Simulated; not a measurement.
# SnGe (honeycomb monolayer): the gap up the ladder of methods, part 2 of 2

What gap does each level of theory give for SnGe (honeycomb monolayer), and in what time?

Density functionals, hybrids and G0W0, plane waves, PAW. Known limits of the many-body steps: finite bands, screening cutoff and k mesh; no spin-orbit coupling in G0W0; screening cutoff under 40 eV in some runs.

So far. Step 6 (PBE0 on the 3×3×1 mesh): Over mesh and listed points the gap is 0.972 eV, direct, at k = (0.333, 0.333, 0.000). PBE0 against HSE06: 0.972 − 0.352 = +0.620 eV, with the same mesh, files and cutoff, and both edges at the same k points. The program's warnings for this run: xc potential rough in thin density. Step 7 (G0W0@PBEsol, 6×6×1 mesh, 767 empty bands, screening to …): Over 6 of 7 irreducible mesh points the G0W0 gap is 0.238 eV, direct, at k = (0.333, 0.333, 0.000).

In doubt: masses and optical values from hybrid runs of this build are listed as unsure (step 8), which bears on the screening that GW takes from such a start.

## Step 8: G0W0@HSE06, 6×6×1 mesh, 356 empty bands, screening to 54 eV, PAW set soft_1 files

This step: G0W0 on HSE06, plane waves, PAW; PAW set soft_1.

Contents of input.yaml:

```yaml
crystal:
  lattice:
    - [4.3015682182, 0.0, 0.0]
    - [-2.1507841091, 3.725267353, 0.0]
    - [0.0, 0.0, 24.7]
  atoms:
    - { symbol: Sn, position: [0.3333333333, 0.6666666667, 0.484847451] }
    - { symbol: Ge, position: [0.6666666667, 0.3333333333, 0.515152549] }
  periodic: [true, true, false]
kpoints:
  mp_grid: { grid: [6, 6, 1] }
hamiltonian:
  xc: hse06
  pseudopotentials: { kind: paw, paw: { folder: soft_1 } }
scf:
  occupations: { method: fixed }
gw:
  n_empty_bands: 356
  ecut_chi: 54.0
  qp_bands: [v2, c2]
  qp_kpoints: band_edges
  screening: { model: contour_deformation }
```

Started as:

```console
$ dft run input.yaml --threads 8 --pin off --max-ram 17510MiB --backend cpu --events-out ev --progress --plain --runs-dir out
```

Numbers of over 12 decimals in the logs are rounded to 6 here.

Log:

```text
[...]
Crystal: 2 atoms, lattice volume = 395.805 Å³
Basis set: ecut = 420 eV, 7673 PW (Γ)
Bands: 18, of which v1, the nominal top of the filled ones, is band 14 counted from 1 (13 counted from 0)
Symmetry: 6 space group operations
[...]
k-points: 7 of 36 (time reversal used)
[...]
5    15     -3.3892    -7.6245    -2.8261   -10.4283  0.5682    -3.4114    -3.4115  root ?
     5    16     -0.8610    -7.3041    -3.8289   -11.1004  0.6052    -0.8932    -0.8936  root
     6    13     -8.2850   -13.9303     2.3208   -11.8458  0.4831    -8.0634    -8.0488  root ?
     6    14     -4.5711   -11.0194     0.1465   -10.8754  0.5808    -4.5686    -4.5686  root ?
     6    15     -4.2343    -8.0777    -2.3093   -10.3892  0.5860    -4.2322    -4.2322  root ?
     6    16     -0.0573    -3.6521    -3.4322    -6.8330  0.6399    -0.2959    -0.3086  root
[key lines of the parts left out:]
Free energy (F): -10323.115775 eV
Fermi energy:    -4.571098 eV
```

Run time: 3.8 min. Hardware: 8 threads of Arm Neoverse V2, shared host; peak memory 5.5 GiB.

Numbers from this step:

* bands summed: 370
* plane waves in the screening matrix: 383
* G0W0 gap over the corrected points: 0.3364 eV
* k of the valence top: 0.3333, 0.3333, 0
* k of the conduction bottom: 0.3333, 0.3333, 0
* starting gap on the mesh: 0.3368 eV
* Z at the valence top: 0.5808
* Z at the conduction bottom: 0.5860
* least direct G0W0 gap over the corrected points: 0.3364 eV

Over 6 of 7 irreducible mesh points the G0W0 gap is 0.336 eV, direct, at k = (0.333, 0.333, 0.000). The HSE06 gap of this run on the mesh is 0.337 eV. The two states that bound the G0W0 gap lie that far apart at the start, so the correction of the gap is 0.336 − 0.337 = −0.001 eV. G0W0@HSE06 against G0W0@PBEsol with 370 bands (a further run, in the table below): 0.336 − 0.238 = +0.098 eV, with the same mesh, files and cutoffs, and both edges at the same k points. The program doubts an edge level of G0W0@PBEsol with 370 bands (6×6×1, soft_1 PAW). The program doubts an edge level of G0W0@HSE06 with 370 bands (6×6×1, soft_1 PAW). The program marks 20 of the 24 corrected levels as in doubt (Z under floor), among them the valence top and conduction bottom.

## Step 9: The ladder

Each gap is the least one over the points named; times are wall times on shared hosts, not benchmarks. A G0W0 time includes the run's own self-consistent start. Runs with listed points see these and the mesh alone, so an edge that moves elsewhere is missed. Rows marked * are further runs, not shown as steps, whose inputs differ from the G0W0 step on the same start in the columns given; solver thresholds can differ too. Rows marked ? have an edge level that the program doubts.

```
        level   mesh       files, cutoff  bands summed, screening                          points  gap (eV)            valence top      conduction bottom  least direct gap (eV)     time
       PBEsol  6×6×1  soft_1 PAW, 420 eV                        -                   mesh and path     0.198  (0.333, 0.333, 0.000)  (0.333, 0.333, 0.000)                  0.198    2.4 s
   PBEsol+SOC  6×6×1  soft_1 PAW, 420 eV                        -                   mesh and path     0.166  (0.333, 0.333, 0.000)  (0.333, 0.333, 0.000)                  0.166     12 s
       r2SCAN  6×6×1  soft_1 PAW, 500 eV                        -          mesh and listed points     0.246  (0.333, 0.333, 0.000)  (0.333, 0.333, 0.000)                  0.246    3.3 s
        HSE06  3×3×1  soft_1 PAW, 420 eV                        -          mesh and listed points     0.352  (0.333, 0.333, 0.000)  (0.333, 0.333, 0.000)                  0.352     14 s
         PBE0  3×3×1  soft_1 PAW, 420 eV                        -          mesh and listed points     0.972  (0.333, 0.333, 0.000)  (0.333, 0.333, 0.000)                  0.972     14 s
G0W0@PBEsol*?  6×6×1  soft_1 PAW, 420 eV               140, 27 eV  6 of 7 irreducible mesh points     0.220  (0.333, 0.333, 0.000)  (0.333, 0.333, 0.000)                  0.220     15 s
G0W0@PBEsol*?  6×6×1  soft_1 PAW, 420 eV               370, 54 eV  6 of 7 irreducible mesh points     0.238  (0.333, 0.333, 0.000)  (0.333, 0.333, 0.000)                  0.238     79 s
 G0W0@PBEsol?  6×6×1  soft_1 PAW, 420 eV               781, 90 eV  6 of 7 irreducible mesh points     0.238  (0.333, 0.333, 0.000)  (0.333, 0.333, 0.000)                  0.238  6.4 min
 G0W0@PBEsol*  3×3×1  soft_1 PAW, 420 eV               370, 54 eV   all 3 irreducible mesh points    −0.013  (0.333, 0.333, 0.000)  (0.333, 0.333, 0.000)                 −0.013     22 s
  G0W0@HSE06?  6×6×1  soft_1 PAW, 420 eV               370, 54 eV  6 of 7 irreducible mesh points     0.336  (0.333, 0.333, 0.000)  (0.333, 0.333, 0.000)                  0.336  3.8 min
```

## Step 10: Summary of results

```json
{"PBEsol, over mesh and path": "0.198 eV", "PBEsol+SOC, over mesh and path": "0.166 eV", "r2SCAN, over mesh and listed points": "0.246 eV", "HSE06, over mesh and listed points": "0.352 eV", "PBE0, over mesh and listed points": "0.972 eV", "G0W0@PBEsol (781 bands, 6×6×1), over 6 of 7 irreducible mesh points": "0.238 eV", "G0W0@HSE06, over 6 of 7 irreducible mesh points": "0.336 eV", "known limits": "finite bands, screening cutoff and k mesh; no spin-orbit coupling in G0W0; screening cutoff under 40 eV in some runs"}
```

What this shows: The rows run from −0.013 eV (G0W0@PBEsol (370 bands, 3×3×1)) to 0.972 eV (PBE0). They differ in mesh, plane-wave cutoff, bands and screening cutoff of G0W0 and the points over which the gap was sought as well as in level, so only pairs that share these are like for like. PBEsol+SOC against PBEsol: 0.166 − 0.198 = −0.032 eV, with the same mesh, set of files (read in its fully relativistic form for the spin-orbit run) and cutoff, and both edges at the same k points. PBE0 against HSE06: 0.972 − 0.352 = +0.620 eV, with the same mesh, files and cutoff, and both edges at the same k points. G0W0@HSE06 against G0W0@PBEsol with 370 bands: 0.336 − 0.238 = +0.098 eV, with the same mesh, files and cutoffs, and both edges at the same k points. The program doubts an edge level of G0W0@PBEsol with 370 bands (6×6×1, soft_1 PAW). The program doubts an edge level of G0W0@HSE06 with 370 bands (6×6×1, soft_1 PAW). G0W0@PBEsol (781 bands, 6×6×1) moves the gap of its own start on the mesh by 0.238 − 0.198 = +0.040 eV, between the same two levels. Both edges that PBEsol shows over mesh and path lie at k points where levels were corrected. Levels at other points were not corrected, so a lower G0W0 gap elsewhere in the zone is not ruled out. G0W0@HSE06 moves the gap of its own start on the mesh by 0.336 − 0.337 = −0.001 eV, between the same two levels. Both edges that HSE06 shows over mesh and listed points lie at k points where levels were corrected. Levels at other points were not corrected, so a lower G0W0 gap elsewhere in the zone is not ruled out. What spin-orbit coupling does to the G0W0 levels was not computed, so no sum with the G0W0 gap is formed. For G0W0@PBEsol: from 140 bands and 27 eV to 781 bands and 90 eV the gap moves by 0.238 − 0.220 = +0.018 eV (rung by rung 0.220, 0.238, 0.238 eV); bands and screening cutoff rise together, so their parts are not told apart. An edge row is in doubt in the runs with 140, 370 and 781 bands, so no limit is drawn and it is not known. The other G0W0 rows are shown at one basis each (370 bands), so their distance from the limit is not known here. With the 3×3×1 mesh in place of the 6×6×1 mesh and all else as in the G0W0@PBEsol row with 370 bands, the gap differs by −0.013 − 0.238 = −0.251 eV, and that of the start by 0.054 − 0.198 = −0.144 eV. The program doubts an edge level of G0W0@PBEsol with 370 bands (6×6×1, soft_1 PAW). For G0W0@PBEsol (781 bands, 6×6×1): the program marks 24 of the 24 corrected levels as in doubt (Z under floor), among them the valence top and conduction bottom. For G0W0@HSE06: the program marks 20 of the 24 corrected levels as in doubt (Z under floor), among them the valence top and conduction bottom. The G0W0 runs are scalar-relativistic. G0W0 is shown with one set of atomic data (soft_1 PAW), so the error from the files is not known here. A screening cutoff under 40 eV is crude: G0W0@PBEsol with 140 bands at 27 eV. Failed or unusable runs of this series, left out of the table: G0W0@PBEsol (6×6×1 mesh, soft_1 PAW files, 420 eV, 1409 empty bands) reached its time limit after 25 min.

[Paths, hosts, dates, memory and timing lines, banners, echoed tables and standing remarks are left out of the program output.]

[Logs are printed without paths, hosts, clocks, repeated set-up lines and the standing remarks that a program may print on its own settings, such as how far it seeks lower states.]

[Runs of the session that timed out or met a known fault of the program may be left out.]

[Cells called generated may have been cut or substituted from an entry of the Crystallography Open Database or the Materials Project.]

[Hosts, paths, dates, database ids (printed as entryN), source tags and the programs' standing remarks are cut or masked in the printed files.]
